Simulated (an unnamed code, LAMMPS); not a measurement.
# Glassy 74SiO2-21Na2O-5TiO2 (mol %) (117 atoms): a short ab initio trajectory, part 2 of 3

Wanted: a short trajectory of glassy 74SiO2-21Na2O-5TiO2 (mol %) (117 atoms) with its pair distributions.

unnamed code; Kohn-Sham DFT, PBEsol, PAW (set soft_2), plane waves.

The cell: 29 Si, 16 Na, 2 Ti and 70 O. The quench rate of 8 K/ps far exceeds what a furnace or splat quench reaches. The starting topology of bonds comes from the classical model. The Brillouin zone is sampled at Γ only, in a cell whose shortest periodic width is 12 Å.

So far. Step 3 (Dynamics at 300 K): Mean square displacement from the first frame to the last: Si 0.028 Å², Na 0.17 Å², Ti 0.011 Å², O 0.063 Å².

### 3. Dynamics at 300 K (continued)

The mean square displacement by time lag:

```
time lag (fs)  Na (Å²)   O (Å²)  Si (Å²)  Ti (Å²)
          1.0   3.0e-5   4.6e-5   2.9e-5   1.2e-5
          3.0   2.7e-4   4.1e-4   2.6e-4   1.1e-4
          6.0  0.00107  0.00160   9.9e-4   4.3e-4
         11.0  0.00356  0.00497  0.00300  0.00139
         13.0  0.00494  0.00665  0.00397  0.00191
         16.0  0.00739  0.00936  0.00547  0.00280
         18.0  0.00927   0.0112  0.00646  0.00345
         21.0   0.0124   0.0140  0.00784  0.00450
         26.0   0.0186   0.0185  0.00974  0.00631
         28.0   0.0213   0.0203   0.0103  0.00703
         31.0   0.0256   0.0229   0.0111  0.00807
         34.0   0.0302   0.0254   0.0117  0.00905
         36.0   0.0334   0.0270   0.0120  0.00964
         41.0   0.0419   0.0308   0.0127   0.0109
         44.0   0.0472   0.0327   0.0132   0.0115
         46.0   0.0508   0.0339   0.0134   0.0118
         49.0   0.0563   0.0354   0.0139   0.0121
         51.0   0.0600   0.0363   0.0142   0.0123
         56.0   0.0693   0.0381   0.0151   0.0123
         59.0   0.0750   0.0390   0.0158   0.0122
         62.0   0.0806   0.0400   0.0165   0.0120
```

Over the second half of 124 fs the temperature averages 305 K, rising from about 294 to 322 K (means over the first and last quarter of that half). The conserved energy stays within 0.038 meV/atom, peak to peak. From first frame to last Na has the largest mean square displacement, 0.17 Å² at the end; the farthest move is 0.71 Å. The count of bonds goes from 204 in the first frame to 203 in the last, by one set of cutoffs: 6 pairs passed out of them and 5 came within. The run spans 0.12 ps, too short for its means to be equilibrium values.

### 4. Distances and neighbours late in the run

The g(r) is a mean over the second half; what follows it is taken at the last frame.

Density 2.48 g/cm³, 13.74 Å³ an atom.

Mean of 14 frames. Pair distribution functions g(r), in bins of 0.2 Å:

```
r (Å)  total   O-O   O-Si  O-Na   O-Ti  Si-Si  Si-Na
 1.50   0.85  0.00   2.87  0.00   0.00   0.00   0.00
 1.70   3.25  0.00  10.87  0.00   1.25   0.00   0.00
 1.90   0.21  0.00   0.00  0.00  10.15   0.00   0.00
 2.10   0.12  0.00   0.00  0.58   1.26   0.00   0.00
 2.30   0.46  0.01   0.00  2.79   0.00   0.00   0.00
 2.50   1.08  1.89   0.02  2.40   0.00   0.00   0.00
 2.70   1.87  4.75   0.03  0.89   0.00   0.09   0.17
 2.90   0.54  0.69   0.10  0.57   0.00   1.13   1.12
 3.10   0.80  0.42   0.13  0.54   0.00   4.56   2.60
 3.30   0.80  0.49   0.54  0.74   0.36   1.47   2.58
 3.50   0.93  0.74   1.06  0.85   0.27   0.00   1.94
 3.70   0.95  0.80   1.24  1.04   0.78   0.02   1.04
 3.90   1.21  0.78   1.85  1.23   1.64   0.61   1.12
 4.10   1.25  0.78   2.23  0.93   1.86   0.76   0.54
 4.30   1.06  0.92   1.44  1.04   1.66   0.58   0.56
 4.50   0.97  0.92   0.93  0.91   2.22   1.07   1.04
 4.70   1.02  1.21   0.76  1.05   0.71   1.44   0.79
 4.90   1.10  1.40   0.69  1.30   0.29   1.64   0.80
 5.10   1.13  1.47   0.78  1.10   0.58   1.54   1.02
 5.30   1.05  1.25   0.89  0.99   0.41   1.48   0.70
 5.50   0.83  0.79   0.82  0.72   0.73   1.58   0.63
 5.70   0.88  0.81   0.89  0.81   1.04   0.82   1.12
```

Bonds by pair of elements; cutoffs follow the first minimum of g(r), held within bounds set by covalent radii, and pairs that aren't listed don't count as bonded:

```csv
pair A-B,cutoff (Å),bonds,mean length (Å),spread (Å),shortest (Å),B about A,A about B
O-Si,2.12,116,1.63,0.041,1.52,1.66,4
O-Na,3.02,77,2.48,0.219,2.12,1.1,4.81
O-Ti,2.64,10,1.91,0.075,1.80,0.143,5
```

How many atoms have how many bonded neighbours:

```
element  mean   2   3   4  5  6  7
     Na  4.81   0   1   4  9  1  1
      O   2.9  25  30  12  3  0  0
     Si     4   0   0  29  0  0  0
     Ti     5   0   0   0  2  0  0
```

Bond angles, per cent of each kind in bins of 5°:

| angle (°) | O-Si-O | O-Na-O | Na-O-Si | Si-O-Si | Na-O-Na |
| --- | --- | --- | --- | --- | --- |
| 50–55 | 0.0 | 2.0 | 0.0 | 0.0 | 0.0 |
| 55–60 | 0.0 | 4.6 | 0.0 | 0.0 | 0.0 |
| 60–65 | 0.0 | 8.5 | 0.0 | 0.0 | 0.0 |
| 65–70 | 0.0 | 2.0 | 0.0 | 0.0 | 6.7 |
| 70–75 | 0.0 | 1.3 | 0.0 | 0.0 | 8.9 |
| 75–80 | 0.0 | 5.9 | 2.8 | 0.0 | 8.9 |
| 80–85 | 0.0 | 3.9 | 1.9 | 0.0 | 11.1 |
| 85–90 | 0.0 | 8.5 | 8.4 | 0.0 | 6.7 |
| 90–95 | 0.6 | 6.5 | 12.1 | 0.0 | 4.4 |
| 95–100 | 6.9 | 5.9 | 15.9 | 0.0 | 13.3 |
| 100–105 | 19.5 | 5.9 | 12.1 | 0.0 | 4.4 |
| 105–110 | 25.9 | 5.9 | 9.3 | 0.0 | 6.7 |
| 110–115 | 28.7 | 7.2 | 10.3 | 0.0 | 2.2 |
| 115–120 | 15.5 | 3.9 | 4.7 | 2.2 | 2.2 |
| 120–125 | 2.3 | 5.2 | 5.6 | 4.3 | 4.4 |
| 125–130 | 0.0 | 5.2 | 5.6 | 6.5 | 8.9 |
| 130–135 | 0.0 | 5.2 | 3.7 | 8.7 | 6.7 |
| 135–140 | 0.0 | 2.0 | 1.9 | 15.2 | 0.0 |
| 140–145 | 0.6 | 3.9 | 1.9 | 23.9 | 2.2 |
| 145–150 | 0.0 | 1.3 | 0.9 | 8.7 | 0.0 |
| 150–155 | 0.0 | 0.7 | 1.9 | 8.7 | 0.0 |
| 155–160 | 0.0 | 2.0 | 0.0 | 4.3 | 0.0 |
| 160–165 | 0.0 | 0.7 | 0.0 | 10.9 | 0.0 |
| 165–170 | 0.0 | 1.3 | 0.9 | 4.3 | 2.2 |
| 170–175 | 0.0 | 0.7 | 0.0 | 2.2 | 0.0 |

Bond angles (no mean is given where the spread exceeds 20°):

| angle | count | mean (°) | spread (°) |
| --- | --- | --- | --- |
| O-Si-O | 174 | 109 | 6.4 |
| O-Na-O | 153 | - | - |
| Na-O-Si | 107 | 107 | 17.7 |
| Si-O-Si | 46 | 144 | 12.8 |
| Na-O-Na | 45 | - | - |

Oxygen atoms by the number of network formers (Si, P, Ge, B, Al, As, Ga) bound to them:

```
network formers bound to O  O atoms  per cent
                         0        0         0
                         1       24      34.3
                         2       46      65.7
```

Network units: each former by its oxygen neighbours and how many of them bridge to another former:

| former | O neighbours | bridging O | atoms |
| --- | --- | --- | --- |
| Si | 4 | 2 | 6 |
| Si | 4 | 3 | 12 |
| Si | 4 | 4 | 11 |

Bond length by coordination (bonds to H left out):

```csv
element,coordination,atoms,mean bond length (Å)
Na,3,1,2.37
Na,4,4,2.45
Na,5,9,2.50
Na,6,1,2.47
Na,7,1,2.49
O,2,25,1.67
O,3,30,1.94
O,4,12,2.20
O,5,3,2.38
```

Rings of the network by King's shortest-path rule, up to 12 atoms, one path for each pair of neighbours; H, halogens, alkali and alkaline-earth atoms are left out, and the last column divides by all other atoms, bonded or not:

| ring size (atoms) | rings | per network atom |
| --- | --- | --- |
| 8 | 2 | 0.02 |
| 10 | 12 | 0.119 |
| 12 | 11 | 0.109 |

First main peaks of g(r), for some of the pairs, lie near 2.7 Å (O-O), 1.6 Å (O-Si), 2.4 Å (O-Na), 1.9 Å (O-Ti), 3.1 Å (Si-Si) and 3.1 Å (Si-Na). Counting bonds as in the table, 56 % of Na atoms have 5, 43 % of O atoms have 3, all Si atoms have 4 and all Ti atoms have 5 bonded neighbours. The O-Si-O angle averages 109° with a spread of 6°. Counting bonds to Si alone, not to Ti, 66 % of the oxygens join two of these atoms and 34 % one. The commonest Si unit has 4 oxygens, 3 of them shared with other formers (12 of 29 atoms). Rings of 10 atoms are the most common (48 % of those counted); sizes run from 8 to 12, where the search stops.

### 5. Single point at the last frame

The last frame is solved again with fuller output, to read the electronic structure of a thermally displaced geometry.

Contents of input.yaml:

```yaml
crystal:
  lattice:
    - [11.7158, 0.0, 0.0]
    - [0.0, 11.7158, 0.0]
    - [0.0, 0.0, 11.7158]
  atoms:
    - { symbol: Si, position: [0.53291, 0.64579, 0.24236] }
    - { symbol: Si, position: [0.87616, 0.84092, 0.56794] }
    - { symbol: Si, position: [0.13303, 0.58869, 0.00047] }
    - { symbol: Si, position: [0.62696, 0.22644, 0.06385] }
    - { symbol: Si, position: [0.62138, 0.46785, 0.82924] }
    - { symbol: Si, position: [0.93842, 0.26042, 0.17176] }
    - { symbol: Si, position: [0.82937, 0.91616, 0.22774] }
    - { symbol: Si, position: [0.76755, 0.70356, 0.35314] }
    - { symbol: Si, position: [0.93157, 0.49698, 0.31411] }
    - { symbol: Si, position: [0.87758, 0.48501, 0.75865] }
    - { symbol: Si, position: [0.01803, 0.36015, 0.93852] }
    - { symbol: Si, position: [0.33662, 0.53451, 0.40607] }
    - { symbol: Si, position: [0.73768, 0.87521, 0.98395] }
    - { symbol: Si, position: [0.26257, 0.64165, 0.62874] }
    - { symbol: Si, position: [0.19737, 0.89169, 0.32646] }
    - { symbol: Si, position: [0.38314, 0.31315, 0.00917] }
    - { symbol: Si, position: [0.05882, 0.04069, 0.18708] }
    - { symbol: Si, position: [0.14529, 0.63573, 0.25601] }
    - { symbol: Si, position: [0.47667, 0.79421, 0.03868] }
    - { symbol: Si, position: [0.11836, 0.86348, 0.55536] }
    - { symbol: Si, position: [0.41617, 0.98855, 0.42319] }
    - { symbol: Si, position: [0.94459, 0.34829, 0.5296] }
    - { symbol: Si, position: [0.63179, 0.08229, 0.28821] }
    - { symbol: Si, position: [0.62357, 0.20907, 0.72243] }
    - { symbol: Si, position: [0.20168, 0.2121, 0.83054] }
    - { symbol: Si, position: [0.68817, 0.28372, 0.46441] }
    - { symbol: Si, position: [0.02999, 0.02721, 0.91757] }
    - { symbol: Si, position: [0.77957, 0.10106, 0.87893] }
    - { symbol: Si, position: [0.68654, 0.48424, 0.09535] }
    - { symbol: Na, position: [0.35158, 0.00854, 0.65786] }
    - { symbol: Na, position: [0.16881, 0.1174, 0.535] }
    - { symbol: Na, position: [0.86559, 0.11622, 0.37967] }
    - { symbol: Na, position: [0.49819, 0.38058, 0.25992] }
    - { symbol: Na, position: [0.65657, 0.99836, 0.56413] }
    - { symbol: Na, position: [0.43817, 0.07445, 0.89353] }
    - { symbol: Na, position: [0.38609, 0.004, 0.16872] }
    - { symbol: Na, position: [0.89513, 0.67019, 0.09724] }
    - { symbol: Na, position: [0.62442, 0.49654, 0.58144] }
    - { symbol: Na, position: [0.22687, 0.8115, 0.89404] }
    - { symbol: Na, position: [0.94733, 0.08235, 0.67571] }
    - { symbol: Na, position: [0.48173, 0.74967, 0.58605] }
    - { symbol: Na, position: [0.41459, 0.2515, 0.55385] }
    - { symbol: Na, position: [0.22127, 0.32394, 0.26134] }
    - { symbol: Na, position: [0.00215, 0.59918, 0.56188] }
    - { symbol: Na, position: [0.19227, 0.35666, 0.60393] }
    - { symbol: Ti, position: [0.9363, 0.75533, 0.83573] }
    - { symbol: Ti, position: [0.39156, 0.57849, 0.86954] }
    - { symbol: O, position: [0.58424, 0.54313, 0.16817] }
    - { symbol: O, position: [0.45923, 0.68628, 0.95526] }
    - { symbol: O, position: [0.82333, 0.57855, 0.35711] }
    - { symbol: O, position: [0.97592, 0.45131, 0.43517] }
    - { symbol: O, position: [0.73824, 0.49737, 0.75096] }
    - { symbol: O, position: [0.95085, 0.97612, 0.26026] }
    - { symbol: O, position: [0.60876, 0.32693, 0.80859] }
    - { symbol: O, position: [0.59383, 0.13821, 0.1691] }
    - { symbol: O, position: [0.18893, 0.61606, 0.12946] }
    - { symbol: O, position: [0.64021, 0.25546, 0.59597] }
    - { symbol: O, position: [0.03671, 0.25459, 0.55149] }
    - { symbol: O, position: [0.01749, 0.59261, 0.2554] }
    - { symbol: O, position: [0.34548, 0.09774, 0.46492] }
    - { symbol: O, position: [0.4809, 0.92892, 0.53437] }
    - { symbol: O, position: [0.95702, 0.38482, 0.24052] }
    - { symbol: O, position: [0.14488, 0.0845, 0.86576] }
    - { symbol: O, position: [0.8117, 0.50785, 0.12726] }
    - { symbol: O, position: [0.66796, 0.16514, 0.39235] }
    - { symbol: O, position: [0.78025, 0.76287, 0.48326] }
    - { symbol: O, position: [0.46792, 0.7459, 0.16886] }
    - { symbol: O, position: [0.33985, 0.66715, 0.73918] }
    - { symbol: O, position: [0.05291, 0.17762, 0.21906] }
    - { symbol: O, position: [0.04211, 0.68286, 0.95382] }
    - { symbol: O, position: [0.98199, 0.27014, 0.03688] }
    - { symbol: O, position: [0.65943, 0.49902, 0.95815] }
    - { symbol: O, position: [0.30257, 0.21831, 0.93128] }
    - { symbol: O, position: [0.7242, 0.97671, 0.29368] }
    - { symbol: O, position: [0.21065, 0.75791, 0.56773] }
    - { symbol: O, position: [0.91667, 0.43563, 0.63599] }
    - { symbol: O, position: [0.72211, 0.18253, 0.97407] }
    - { symbol: O, position: [0.03565, 0.01347, 0.05462] }
    [... 33 atom lines left out ...]
    - { symbol: O, position: [0.11568, 0.9553, 0.64648] }
    - { symbol: O, position: [0.65287, 0.34765, 0.1214] }
    - { symbol: O, position: [0.23205, 0.6055, 0.90605] }
    - { symbol: O, position: [0.25803, 0.20009, 0.70872] }
    - { symbol: O, position: [0.43669, 0.58279, 0.32009] }
    - { symbol: O, position: [0.8328, 0.19076, 0.20389] }
kpoints:
  mp_grid: { grid: [1, 1, 1] }
hamiltonian:
  xc: pbesol
scf:
  occupations: { method: fermi_dirac, width: 0.025 }
output:
  forces: true
  stress: true
  populations: true
  dos:
    method: { smearing: { sigma: 0.1 } }
    de: 0.1
    projected: { site_lists: { Na: [Na], O: [O], Si: [Si], Ti: [Ti] } }
  eigenvalues: true
  write_density: true
  write_potential: true
  volumetric_format: npy
  elf: true
```

Launch:

```console
$ dft run input.yaml --threads 4 --pin off --max-ram 8192MiB --backend cpu --events-out ev --progress --plain --runs-dir out
```

Numbers of over 12 decimals in the logs are rounded to 6 here.

Log:

```text
[...]
Crystal: 117 atoms, lattice volume = 1608.110 Å³
Basis set: ecut = 420 eV, 31439 PW (Γ), exchange–correlation on 160×160×160 points (8 copies of the dense FFT grid, shifted against one another)
Bands: 469, of which v1, the nominal top of the filled ones, is band 352 counted from 1 (351 counted from 0)
Symmetry: 1 space group operations
[...]
k-points: 1
[...]
SCF iter   1: F=—  HF=-85966.676744 eV  |F-HF|=—  |Δ(HF+E_count)|=         —  Δρ=1.13e-2  dr2=1.66e0  ethr=1.77e-3  ⟨swp⟩=5.0  Hψ=1876  notcnv=0  defer=99
[...]
SCF iter  11: F=-85966.234461 eV  HF=-85966.234461 eV  |F-HF|=3.26e-9  |Δ(HF+E_count)|=   1.48e-7  Δρ=1.93e-6  dr2=7.14e-8  ethr=1.42e-11  ⟨swp⟩=19.0  Hψ=4075  notcnv=0
SCF 1 converged in 11 iterations: F = -85966.234461 eV  dr2 = 7.14e-8
[...]
WARN: The input density's exchange-correlation potential varies sharply where the density is thin. Do not read a vacuum level from v_tot or v_xc, or from such a field of the output density. On a cell that repeats whose density bears no net charge and no dipole along the vacuum's axis use v_es (v_loc + v_h of the components); [...]
SCF converged after 11 iterations
Free energy (F): -85966.234461 eV
[...]
Internal energy: -85966.234461 eV  (E = F + TS)
E sigma→0 (E₀):  -85966.234461 eV
Fermi energy:    4.699557 eV
[...]
--- Forces (eV/Å), atoms counted from 1 ---
  atom   1  Si    -1.31874095    -0.09749140     0.49147912
  atom   2  Si    -1.39365416     0.48360314    -1.20634868
  atom   3  Si     0.32559412     0.44988370    -0.57029403
  atom   4  Si    -1.42657909     0.71021739    -0.54353576
  atom   5  Si     1.60996815    -2.31393031    -0.09949480
  atom   6  Si     2.13509272     1.09697790    -0.02468126
  atom   7  Si     0.28181430     0.94029424    -1.60174101
  atom   8  Si    -0.50398077     0.25069098     1.88370562
  atom   9  Si    -0.43132761     0.64678493    -1.26668079
  atom  10  Si    -0.70382368    -0.41936116     0.81742180
  atom  11  Si    -0.98459227     0.60248409     1.40119493
  atom  12  Si     0.58389576    -1.24804536     0.62226171
  atom  13  Si    -0.30540078    -1.52351064     0.80282042
  atom  14  Si    -0.00863622    -0.88375455    -1.25674316
[...]
atom 116  O     -0.07215566     0.06742196    -0.10112546
  atom 117  O     -1.75680892    -0.81704965     0.21273038
  max |Σ_I F_I| component: 1.57e-4 eV/Å
--- Stress (GPa, compression-positive) ---
        0.047436      -0.174213      -0.962224
       -0.174213      -1.065977       0.273865
       -0.962225       0.273865       0.395305
  P = ⅓ Tr σ = -0.2077 GPa (-2.077 kbar)
--- Band table (eV) ---
[...]
--- Löwdin populations: 117 sites ---
  site symbol       q [e]
     0     Si      2.2523
     1     Si      2.4090
     2     Si      2.3491
[...]
116      O      6.8935
  spilling = 0.010409 (of n_electrons = 704.000000)
```

It took 35 s on 4 threads of Arm Neoverse V2, shared host; peak memory 2.3 GiB; 2.3 min of CPU time.

The program notes that the exchange-correlation potential is rough where the density is thin.

Numbers from this run:

```
free energy                                      : -85966.2345 eV
free energy per atom                             : -734.7541 eV/atom
SCF cycles                                       : 11
pressure                                         : -0.2077 GPa
r.m.s. force component                           : 0.7746 eV/Å
longest force                                    : 3.371 eV/Å
Fermi energy                                     : 4.7 eV
gap (highest filled to lowest empty level) : 2.855 eV
spilling of the projection                       : 0.01041
```

Neighbours are counted within 2.12 Å (O-Si), 3.02 Å (O-Na), 2.64 Å (O-Ti), the cutoffs taken from the dynamics.

Length of the force by element and coordination:

```
element  coordination  atoms  mean length of the force (eV/Å)  spread   least   most
     Na           all     16                            0.357   0.190  0.0777  0.639
     Na             3      1                            0.127       0   0.127  0.127
     Na             4      4                            0.371   0.132   0.154  0.510
     Na             5      9                            0.341   0.202  0.0777  0.625
     Na             6      1                            0.390       0   0.390  0.390
     Na             7      1                            0.639       0   0.639  0.639
      O           all     70                             1.03   0.611   0.141   3.05
      O             2     25                             1.12   0.524   0.378   2.30
      O             3     30                            0.918   0.559   0.141   2.11
      O             4     12                             1.14   0.873   0.174   3.05
      O             5      3                             1.03   0.162   0.869   1.25
     Si           all     29                             1.77   0.623   0.660   3.37
     Ti           all      2                             1.50   0.472    1.02   1.97
```

Löwdin charges by element and coordination (they lack the spilled electrons, 0.063 e an atom on average):

```csv
element,coordination,atoms,mean charge (e),spread,least,most
Na,all,16,0.809,0.014,0.783,0.836
Na,3,1,0.826,0,0.826,0.826
Na,4,4,0.812,0.0166,0.791,0.836
Na,5,9,0.805,0.0131,0.783,0.832
Na,6,1,0.807,0,0.807,0.807
Na,7,1,0.808,0,0.808,0.808
O,all,70,-0.814,0.0698,-0.998,-0.672
O,2,25,-0.774,0.0447,-0.893,-0.672
O,3,30,-0.806,0.0485,-0.943,-0.704
O,4,12,-0.883,0.0764,-0.998,-0.794
O,5,3,-0.946,0.0032,-0.950,-0.942
Si,all,29,1.67,0.0563,1.56,1.76
Ti,all,2,1.41,7.0e-4,1.41,1.41
```

(Part 2 of 3 ends here.)

[Logs are printed without paths, hosts, clocks, repeated set-up lines and the standing remarks that a program may print on its own settings, such as how far it seeks lower states.]

[Hosts, paths, dates, database ids (printed as entryN), source tags and the programs' standing remarks are cut or masked in the printed files.]
